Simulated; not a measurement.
# One crystal, many levels of theory: Ge2H (hydrogen-terminated (001) film, symmetric dihydride, 8 layers)

Aim: the gap of Ge2H (hydrogen-terminated (001) film, symmetric dihydride, 8 layers) at several levels of theory on one structure, with the time that each takes.

Calculated with an electronic-structure code; density functionals, hybrids and G0W0, plane waves, PAW.

### Step 1. The structure

The cell holds 12 atoms: 8 Ge and 4 H. Its edges and angles: a = 4.001 Å, b = 4.001 Å, c = 46.600 Å, α = 90.0°, β = 90.0°, γ = 90.0°. It derives from Ge. Vacuum lies along c.

The structure was relaxed with PBEsol (ions only). The runs that relaxed it are not among those shown. The Coulomb interaction is cut off across the vacuum.

### Step 2. PBEsol on the 6×6×1 mesh

The cheap functional maps the bands first; the places of the edges decide which points the dearer methods must see.

This step: DFT, PBEsol, plane waves, PAW; PAW set soft_1.

File input.yaml:

```yaml
crystal:
  lattice:
    - [4.000810168, 0.0, 0.0]
    - [0.0, 4.000810168, 0.0]
    - [0.0, 0.0, 46.6]
  atoms:
    - { symbol: Ge, position: [0.0, 0.0, 0.3945543886] }
    - { symbol: Ge, position: [1.0, 0.5, 0.4242338144] }
    - { symbol: Ge, position: [0.5, 0.5, 0.454530241] }
    - { symbol: Ge, position: [0.5, 1.0, 0.4848297431] }
    - { symbol: Ge, position: [0.0, 0.0, 0.5151702569] }
    - { symbol: Ge, position: [1.0, 0.5, 0.545469759] }
    - { symbol: Ge, position: [0.5, 0.5, 0.5757661856] }
    - { symbol: Ge, position: [0.5, 1.0, 0.6054456114] }
    - { symbol: H, position: [0.3047525499, 1.0, 0.3744762731] }
    - { symbol: H, position: [0.6952474501, 1.0, 0.3744762731] }
    - { symbol: H, position: [0.1952474501, 1.0, 0.6255237269] }
    - { symbol: H, position: [0.8047525499, 0.0, 0.6255237269] }
  periodic: [true, true, false]
kpoints:
  mp_grid: { grid: [6, 6, 1] }
  band_path:
    path: [[0, 0, 0], [0.5, 0, 0], [0.5, 0.5, 0], [0, 0.5, 0], [0, 0, 0]]
    npoints: 10
hamiltonian:
  xc: pbesol
  pseudopotentials: { kind: paw, paw: { folder: soft_1 }, xc_functional: pbe }
scf:
  occupations: { method: fermi_dirac, width: 0.02 }
  n_extra_bands: 8
output:
  eigenvalues: true
  write_density: true
  write_potential: true
  elf: true
  volumetric_format: npy
```

Started as:

```bash
$ dft run input.yaml --threads 3 --pin off --max-ram 92160MiB --backend cuda --events-out ev --progress --plain --runs-dir out --devices 1 --max-vram 13GiB
```

Numbers of over 12 decimals in the logs are rounded to 6 here.

The program printed:

```text
scf.n_extra_bands = 8 over 58 filled bands (N_el = 116.0): the run solves 66 bands
GPUs: using 1 of 1 available (devices: 1).
Engine: dft, x86_64-unknown-linux-gnu
Pseudopotentials: kind: paw
Pseudopotential: Ge, paw, valence charge 14, recommended cutoff 420 eV (normal), soft_1/Ge.paw
Pseudopotential: H, paw, valence charge 1, recommended cutoff 420 eV (normal), soft_1/H.paw
Functional definition: PBEsol
  exchange = pbesol_x
  correlation = pbesol_c
device memory: the entry about to start is reckoned to put 6.9 GiB on a device that reports 39.7 GiB free (of which the cap on the GPU budget leaves the run 13.0 GiB)
GPU FFT provider: cuFFT
GPU libraries: cuBLAS 13.8.2, cuFFT 12.4.0, cuSOLVER 12.3.4
Crystal: 12 atoms, lattice volume = 745.902 Å³
Basis set: ecut = 420 eV, 14603 PW (Γ)
Bands: 66, of which v1, the nominal top of the filled ones, is band 58 counted from 1 (57 counted from 0)
Symmetry: 8 space group operations
Space group: Pmma (ITA 51), of the structure as read, at distance tolerance 9.1e-5 Å
k-points: 16 of 36
Non-local potential: Ge, projectors of the file, l = 0: 2, l = 1: 2, l = 2: 3, l = 3: 1
Non-local potential: H, projectors of the file, l = 0: 2, l = 1: 1
PAW form: soft (Blöchl's): semilocal exchange-correlation on the pseudo side does not see the compensation charge
PAW frozen core: Ge, regenerated for the run's functional, and the local potential with it (the file was generated under x = pbe(κ = 0.804, μ = 0.219515), c = pbe(β = 0.066725))
PAW one-centre angular grid: Ge, 590 points (default); XC on 64 Gauss nodes
PAW one-centre angular grid: H, 110 points (default); XC on 64 Gauss nodes
Initial density: superposition of atomic densities (neutral atoms: chi_scale 0, normalization atom)
Initial wavefunctions: pseudopotential atomic-orbital guess
GPU buffer pool allocated for 233280 grid points (all kernels)
GPU transforms: local potential and band sums: pruned to the plane-wave sphere, on 27×27×320
Functional: x = pbesol(κ = 0.804, μ = 0.123457), c = pbesol(β = 0.046)
SCF iter   1: F=—  HF=-34090.429207 eV  |F-HF|=—  |Δ(HF+E_count)|=         —  Δρ=2.62e-2  dr2=4.32e0  ethr=3.10e-3  ⟨swp⟩=10.1  Hψ=4796  notcnv=0
preconditioner: auto → Resta (q_TF=auto, 2.001 Å⁻¹)  ε∞=1.5  [insulator: Δε(μ)=0.990 eV  Ē_g=21.232 eV  σ=0.020 eV  W_gap=1.00  n_scr=104 (ndim 8)  ℏωp=14.6 eV  f_vac=0.694  D(μ)=0.00/eV (n_scr^D=0)  ε∞_Penn≈1.5  vacuum switching on, ρ_ref=3.3e-2 e/Å³]
SCF iter   2: F=—  HF=-34089.506222 eV  |F-HF|=—  |Δ(HF+E_count)|=   9.23e-1  Δρ=1.15e-2  dr2=1.10e0  ethr=3.10e-3  ⟨swp⟩=3.0  Hψ=1540  notcnv=0  defer=51
SCF iter   3: F=—  HF=-34089.961277 eV  |F-HF|=—  |Δ(HF+E_count)|=   4.55e-1  Δρ=6.55e-3  dr2=5.35e0  ethr=9.51e-4  ⟨swp⟩=4.6  Hψ=2132  notcnv=0  defer=44  recentre
SCF iter   4: F=—  HF=-34089.280975 eV  |F-HF|=—  |Δ(HF+E_count)|=   6.80e-1  Δρ=1.56e-3  dr2=2.76e-2  ethr=9.51e-4  ⟨swp⟩=3.9  Hψ=1581  notcnv=0  defer=54
SCF iter   5: F=—  HF=-34089.278375 eV  |F-HF|=—  |Δ(HF+E_count)|=   2.60e-3  Δρ=7.40e-4  dr2=1.78e-3  ethr=2.38e-5  ⟨swp⟩=3.2  Hψ=1689  notcnv=0  defer=56
SCF iter   6: F=—  HF=-34089.279146 eV  |F-HF|=—  |Δ(HF+E_count)|=   7.71e-4  Δρ=1.50e-4  dr2=1.67e-4  ethr=1.54e-6  ⟨swp⟩=2.8  Hψ=1614  notcnv=0  defer=56
SCF iter   7: F=—  HF=-34089.279135 eV  |F-HF|=—  |Δ(HF+E_count)|=   1.15e-5  Δρ=3.03e-5  dr2=6.33e-6  ethr=1.44e-7  ⟨swp⟩=3.8  Hψ=2275  notcnv=0  defer=56
SCF iter   8: F=—  HF=-34089.279414 eV  |F-HF|=—  |Δ(HF+E_count)|=   2.79e-4  Δρ=1.13e-5  dr2=8.53e-7  ethr=5.45e-9  ⟨swp⟩=2.4  Hψ=1949  notcnv=0  defer=56
SCF iter   9: F=-34089.279414 eV  HF=-34089.279414 eV  |F-HF|=4.47e-8  |Δ(HF+E_count)|=   8.40e-7  Δρ=2.57e-6  dr2=4.95e-8  ethr=8.62e-11  ⟨swp⟩=13.1  Hψ=5607  notcnv=0
SCF 1 converged in 9 iterations: F = -34089.279414 eV  dr2 = 4.95e-8
[...]
device memory: the entry about to start is reckoned to put 5.1 GiB on a device that reports 50.0 GiB free (of which the cap on the GPU budget leaves the run 12.9 GiB)
NSCF: frozen V_eff on 41 k-points
WARN: The output density's exchange-correlation potential varies sharply where the density is thin. Do not read a vacuum level from v_tot or v_xc, or from such a field of the output density. On a cell that repeats whose density bears no net charge and no dipole along the vacuum's axis use v_es (v_loc + v_h of the components); under efield.dipole_correction with no amplitude use v_es + v_field, which holds any externa [...]
SCF converged after 9 iterations
Free energy (F): -34089.279414 eV
Harris-Foulkes:  -34089.279414 eV  (|F-HF|=4.47e-8)
Internal energy: -34089.279414 eV  (E = F + TS)
E sigma→0 (E₀):  -34089.279414 eV
Fermi energy:    -4.060473 eV
--- Per-component energies (eV) ---
  E_band       = -2652.622743
  E_kinetic    = 796.297027
  E_local      = -608800.220874  (includes V_loc(G=0)·N_el)
  E_nonlocal   = 1761.492345
  E_hartree    = 303249.370043
  E_xc         = -602.537798
  E_vxc        = -565.323984  (∫ρ·V_xc dr)
  E_paw        = -15785.504442  (= ΣΔE_a)
  E_vpaw       = -2343.661334  (= ΣTr[D̂ρ^β])
  E_aug_tail   = -0.003549  (compensation charges beyond the density's cutoff)
  E_ewald      = 285284.484332
  E_core_change = 7.343502  (= ΣΔE_core)
  E_smearing   = -0.000000  (= −TS)
  E_closure    = -0.000000  (closes the sum)
  Σ components = -34089.279414   (vs F -34089.279414, Δ=0.00e0)
--- Band table (eV; the first three rows and the last of 16) ---
  k-point 0: bands = [... 54 lower, -5.5489, -5.5031, -4.5826, -4.5714, -3.5579, -3.4156, -3.3963, -2.8054, ... 4 higher]
  k-point 1: bands = [... 54 lower, -5.8517, -5.5246, -5.1937, -4.6647, -3.0898, -2.8525, -2.8133, -1.9641, ... 4 higher]
  k-point 2: bands = [... 54 lower, -6.0777, -5.9719, -5.5073, -5.0070, -3.2527, -3.2427, -2.6694, -1.5488, ... 4 higher]
  k-point 15: bands = [... 54 lower, -7.3503, -7.3503, -7.3371, -7.3371, -2.8991, -2.8991, -2.7629, -2.7629, ... 4 higher]
  ° read free of the cell's end (the report's vacuum.weakly_bound_levels)
```

The job ended after 11 s (1 × NVIDIA H100 80GB HBM3 (shared by 6 runs) with 3 threads of AMD EPYC 7R13 (Zen 3), shared host; peak memory 1.3 GiB; 21 s of CPU time).

Reading the cycles: dr2 is the Hartree energy of the density residual (eV), the measure of convergence; HF is the Harris–Foulkes estimate of the energy, which meets the free energy F at convergence.

This step gave:

* filled bands: 58
* gap: 1.014 eV
* valence top at: Γ
* conduction bottom at: Γ
* least direct gap: 1.014 eV
* cell height: 46.60 Å
* thickness between outer atoms: 11.70 Å
* ionisation potential (top face): 4.571 eV
* electron affinity (top face): 3.558 eV

The gap is direct, at Γ.

### Step 3. PBEsol+SOC on the 6×6×1 mesh

Spin-orbit coupling can split or shift the edges; a non-collinear run measures by how much.

This step: DFT, PBEsol with spin-orbit coupling, plane waves, PAW; PAW set soft_1.

Edit input.yaml of step 2 so:

```diff
@@ -22,15 +22,14 @@
   band_path:
-    path: [[0, 0, 0], [0.5, 0, 0], [0.5, 0.5, 0], [0, 0.5, 0], [0, 0, 0]]
-    npoints: 10
+    path: [[0.0, 0.0, 0.0], [0.5, 0.0, 0.0], [0.5, 0.5, 0.0], [0.0, 0.5, 0.0]]
+    npoints: 1
 hamiltonian:
   xc: pbesol
-  pseudopotentials: { kind: paw, paw: { folder: soft_1 }, xc_functional: pbe }
+  pseudopotentials: { kind: paw_fr, paw: { folder: soft_1 }, xc_functional: pbe }
 scf:
   occupations: { method: fermi_dirac, width: 0.02 }
-  n_extra_bands: 8
+  n_extra_bands: 16
+magnetization:
+  noncollinear: true
+  spin_orbit: true
 output:
   eigenvalues: true
-  write_density: true
-  write_potential: true
-  elf: true
-  volumetric_format: npy
```

The program printed:

```text
[...]
GPUs: using 1 of 1 available (devices: 1).
[...]
non-collinear run that drives no moment, with spin-orbit: no starting moment large enough to seed its density (crystal.atoms[].spin), no starting occupations that ask for one, no magnetisation constraint and no magnetic field, so the semilocal B_xc is pinned to zero
[...]
GPU FFT provider: cuFFT
GPU libraries: cuBLAS 13.8.2, cuFFT 12.4.0, cuSOLVER 12.3.4
Crystal: 12 atoms, lattice volume = 745.902 Å³
Basis set: ecut = 420 eV, 14603 PW (Γ)
Bands: 132, of which v1, the nominal top of the filled ones, is band 116 counted from 1 (115 counted from 0)
Symmetry: 8 space group operations + 8 with time reversal
[...]
k-points: 16 of 36
Projection manifold: j_resolved (fully-relativistic pseudo-atomic orbitals)
[...]
GPU buffer pool allocated for 233280 grid points (all kernels)
[...]
site 8: m = (+0.0000, +0.0000, +0.0000) μB, |m| = 0.0000 μB  (R = 0.63 Å)
  site 9: m = (+0.0000, +0.0000, +0.0000) μB, |m| = 0.0000 μB  (R = 0.63 Å)
  site 10: m = (+0.0000, +0.0000, +0.0000) μB, |m| = 0.0000 μB  (R = 0.63 Å)
  site 11: m = (+0.0000, +0.0000, +0.0000) μB, |m| = 0.0000 μB  (R = 0.63 Å)
Free energy (F): -34090.032875 eV
[...]
Internal energy: -34090.032875 eV  (E = F + TS)
E sigma→0 (E₀):  -34090.032875 eV
Fermi energy:    -4.026339 eV
[...]
--- Band table (eV; the first three rows and the last of 16) ---
  k-point 0: bands = [... 112 lower, -4.6502, -4.6502, -4.4961, -4.4961, -3.5551, -3.5551, -3.4138, -3.4138, ... 12 higher]
  k-point 1: bands = [... 112 lower, -5.1979, -5.1979, -4.6551, -4.6551, -3.0889, -3.0889, -2.8530, -2.8530, ... 12 higher]
  k-point 2: bands = [... 112 lower, -5.4981, -5.4981, -5.0035, -5.0035, -3.2518, -3.2518, -3.2416, -3.2416, ... 12 higher]
  k-point 15: bands = [... 112 lower, -7.3291, -7.3291, -7.3291, -7.3291, -2.8981, -2.8981, -2.8981, -2.8981, ... 12 higher]
  ° read free of the cell's end (the report's vacuum.weakly_bound_levels)
[key lines of the parts left out:]
SCF converged after 9 iterations
Magnetization: |M| = 0.0000 μB,  M = (+0.0000, +0.0000, +0.0000) μB
```

Run time: 19 s. Hardware: 1 × NVIDIA H100 80GB HBM3 (shared by 6 runs) with 3 threads; peak memory 1.3 GiB.

This step gave:

| Quantity | Value |
| --- | --- |
| gap | 0.9410 eV |
| valence top at | Γ |
| conduction bottom at | Γ |
| least direct gap | 0.9410 eV |
| cell height | 46.60 Å |
| thickness between outer atoms | 11.70 Å |
| ionisation potential (top face) | 4.496 eV |
| electron affinity (top face) | 3.555 eV |

The gap stands −0.07 eV against PBEsol.

### Step 4. HSE06 on the 6×6×1 mesh

The screened hybrid is the usual rung above semilocal functionals: a quarter of exact exchange, cut off beyond a few ångström.

This step: DFT, HSE06, plane waves, PAW; PAW set soft_1.

Edit input.yaml of step 3 so:

```diff
@@ -25,11 +25,12 @@
 hamiltonian:
-  xc: pbesol
-  pseudopotentials: { kind: paw_fr, paw: { folder: soft_1 }, xc_functional: pbe }
+  xc: hse06
+  pseudopotentials: { kind: paw, paw: { folder: soft_1 } }
 scf:
-  occupations: { method: fermi_dirac, width: 0.02 }
-  n_extra_bands: 16
-magnetization:
-  noncollinear: true
-  spin_orbit: true
+  occupations: { method: fixed }
+  n_extra_bands: 8
 output:
   eigenvalues: true
+  write_density: true
+  write_potential: true
+  elf: true
+  volumetric_format: npy
```

The program printed:

```text
[...]
GPUs: using 1 of 1 available (devices: 1).
[...]
davidson cushion auto → on  (no smearing: the cushion is to keep the highest requested band from converging to the state above it; pin scf.eigensolver.cushion to override)
[...]
GPU FFT provider: cuFFT
GPU libraries: cuBLAS 13.8.2, cuFFT 12.4.0, cuSOLVER 12.3.4
Crystal: 12 atoms, lattice volume = 745.902 Å³
Basis set: ecut = 420 eV, 14603 PW (Γ)
[...]
k-point 0: bands = [... 54 lower, -5.9700, -5.8222, -4.9637, -4.9259, -3.1622, -3.1180, -3.0346, -2.5035, ... 4 higher]
  k-point 1: bands = [... 54 lower, -6.2558, -6.0299, -5.5477, -5.0585, -2.7646, -2.4452, -2.4195, -1.5706, ... 4 higher]
  k-point 2: bands = [... 54 lower, -6.5674, -6.3920, -5.9817, -5.4117, -2.8509, -2.8409, -2.2998, -1.1284, ... 4 higher]
  k-point 15: bands = [... 54 lower, -8.0013, -8.0013, -7.9313, -7.9313, -2.5986, -2.5986, -2.4300, -2.4300, ... 4 higher]
  the weakly bound empty levels are not read free of the cell's end (exact_exchange)
[key lines of the parts left out:]
Free energy (F): -34429.290966 eV
Fermi energy:    -4.925933 eV
```

Wall time 2.4 min (1 × NVIDIA H100 80GB HBM3 (shared by 6 runs) with 3 threads); peak memory 2.8 GiB.

Numbers from this step:

```
gap                             : 1.764 eV
valence top at                  : Γ
conduction bottom at            : Γ
least direct gap                : 1.764 eV
ionisation potential (top face) : 4.926 eV
electron affinity (top face)    : 3.162 eV
```

The gap stands +0.75 eV against PBEsol.

### Step 5. G0W0@PBEsol, 4×4×1 mesh, 1100 empty bands, screening to 75 eV, PAW set soft_1 files

Now the one-shot GW correction: screening in the RPA, then the self-energy of the levels asked for. This step takes PAW set soft_1 files.

This step: G0W0 on PBEsol, plane waves, PAW; PAW set soft_1.

Edit input.yaml of step 4 so:

```diff
@@ -20,17 +20,14 @@
 kpoints:
-  mp_grid: { grid: [6, 6, 1] }
-  band_path:
-    path: [[0.0, 0.0, 0.0], [0.5, 0.0, 0.0], [0.5, 0.5, 0.0], [0.0, 0.5, 0.0]]
-    npoints: 1
+  mp_grid: { grid: [4, 4, 1] }
 hamiltonian:
-  xc: hse06
-  pseudopotentials: { kind: paw, paw: { folder: soft_1 } }
+  xc: pbesol
+  pseudopotentials: { kind: paw, paw: { folder: soft_1 }, xc_functional: pbe }
 scf:
   occupations: { method: fixed }
-  n_extra_bands: 8
-output:
-  eigenvalues: true
-  write_density: true
-  write_potential: true
-  elf: true
-  volumetric_format: npy
+  convergence: { dr2_threshold: 1.0e-10 }
+gw:
+  n_empty_bands: 1100
+  ecut_chi: 75.0
+  qp_bands: [v4, c4]
+  qp_kpoints: band_edges
+  screening: { model: contour_deformation }
```

The program printed:

```text
GPUs: using 1 of 1 available (devices: 1).
[...]
GPU FFT provider: cuFFT
GPU libraries: cuBLAS 13.8.2, cuFFT 12.4.0, cuSOLVER 12.3.4
Crystal: 12 atoms, lattice volume = 745.902 Å³
Basis set: ecut = 420 eV, 14603 PW (Γ)
Bands: 70, of which v1, the nominal top of the filled ones, is band 58 counted from 1 (57 counted from 0)
[... 1 set-up line as in the run before ...]
[...]
k-points: 9 of 16
[...]
0    62     -2.7710    -7.5445    -3.7448   -11.5172  0.7279    -2.5382    -2.5431  root
[...]
8    59     -2.8600    -7.2094    -3.6111   -10.9665  0.7411    -2.7131    -2.7140  root
     8    60     -2.8600    -7.2094    -3.6111   -10.9665  0.7411    -2.7131    -2.7140  root
     8    61     -2.7214    -7.2837    -3.6824   -11.1240  0.7419    -2.5624    -2.5634  root
     8    62     -2.7214    -7.2837    -3.6824   -11.1240  0.7419    -2.5624    -2.5634  root
[key lines of the parts left out:]
SCF converged after 14 iterations
Free energy (F): -34088.996928 eV
Fermi energy:    -4.525564 eV
```

Run time: 97 s. Hardware: 1 × NVIDIA H100 80GB HBM3 (shared by 6 runs) with 3 threads; peak memory 5.5 GiB; 2.6 min of CPU time.

This step gave:

| Property | Result |
| --- | --- |
| bands summed | 1158 |
| plane waves in the screening matrix | 1053 |
| G0W0 gap on the mesh | 1.609 eV |
| k of the valence top | 0, 0, 0 |
| k of the conduction bottom | 0, 0, 0 |
| starting gap on the mesh | 1.004 eV |
| least direct G0W0 gap on the computed points | 1.609 eV |

The gap on the mesh goes from 1.00 eV to 1.61 eV, a correction of +0.61 eV, though a band edge has moved to another state.

### Step 6. The ladder

Times are wall times on 1 × NVIDIA H100 80GB HBM3 (shared by 6 runs) with 3 threads of AMD EPYC 7R13 (Zen 3), shared host, good to a factor of about two. G0W0 rows are gaps on the mesh, lowered by the amount that the mesh misses the start's edges, a rough step that assumes the same correction there, and left as they are where G0W0 moved an edge. Each GW time includes its own self-consistent start, and the row with a band path holds that path's cost.

```csv
level,mesh,"empty bands, cutoff",gap (eV),least direct gap (eV),time
PBEsol,6×6×1,-,1.01,1.01,11 s
PBEsol+SOC,6×6×1,-,0.94,0.94,19 s
HSE06,6×6×1,-,1.76,1.76,2.4 min
G0W0@PBEsol,4×4×1,"1100, 75 eV",1.61,-,97 s
```

### Step 7. What came out

```json
{"PBEsol": "1.01 eV", "PBEsol+SOC": "0.94 eV", "HSE06": "1.76 eV", "G0W0@PBEsol": "1.61 eV (1158 bands)", "how G0W0 is read": "gap on the mesh, lowered by the amount that the mesh misses the start's edges, a rough step that assumes the same correction there", "known limits": "not at the basis limit; coarse mesh for a sheet; no spin-orbit coupling"}
```

The lowest rung within 0.25 eV of G0W0@PBEsol is HSE06 (1.76 eV). Of the functionals, HSE06 lies nearest G0W0@PBEsol (+0.15 eV). Spin-orbit coupling changes the PBEsol gap by −0.07 eV; only rows marked SOC hold it. G0W0 puts an edge on another state, which the coupling can shift by another amount. Bands and cutoff are finite, so the gap is not at the basis limit. The miss can reach some tenths of an eV and take either sign; the mesh is an error of its own. In a film the band edges may be surface states, so its gap need not approach the bulk's. At these cutoffs the gaps of films stand short of the band limit, often by tenths of an eV, while the trend with thickness is less touched. The mesh in the plane is coarse for a sheet; gap and any exciton binding can still move on denser ones.

[Paths, hosts, dates, memory and timing lines, banners, echoed tables and standing remarks are left out of the program output.]

[Logs are printed without paths, hosts, clocks, repeated set-up lines and the standing remarks that a program may print on its own settings, such as how far it seeks lower states.]

[Runs of the session that timed out or met a known fault of the program may be left out.]

[Cells called generated may have been cut or substituted from an entry of the Crystallography Open Database or the Materials Project.]

[Hosts, paths, dates, database ids (printed as entryN), source tags and the programs' standing remarks are cut or masked in the printed files.]
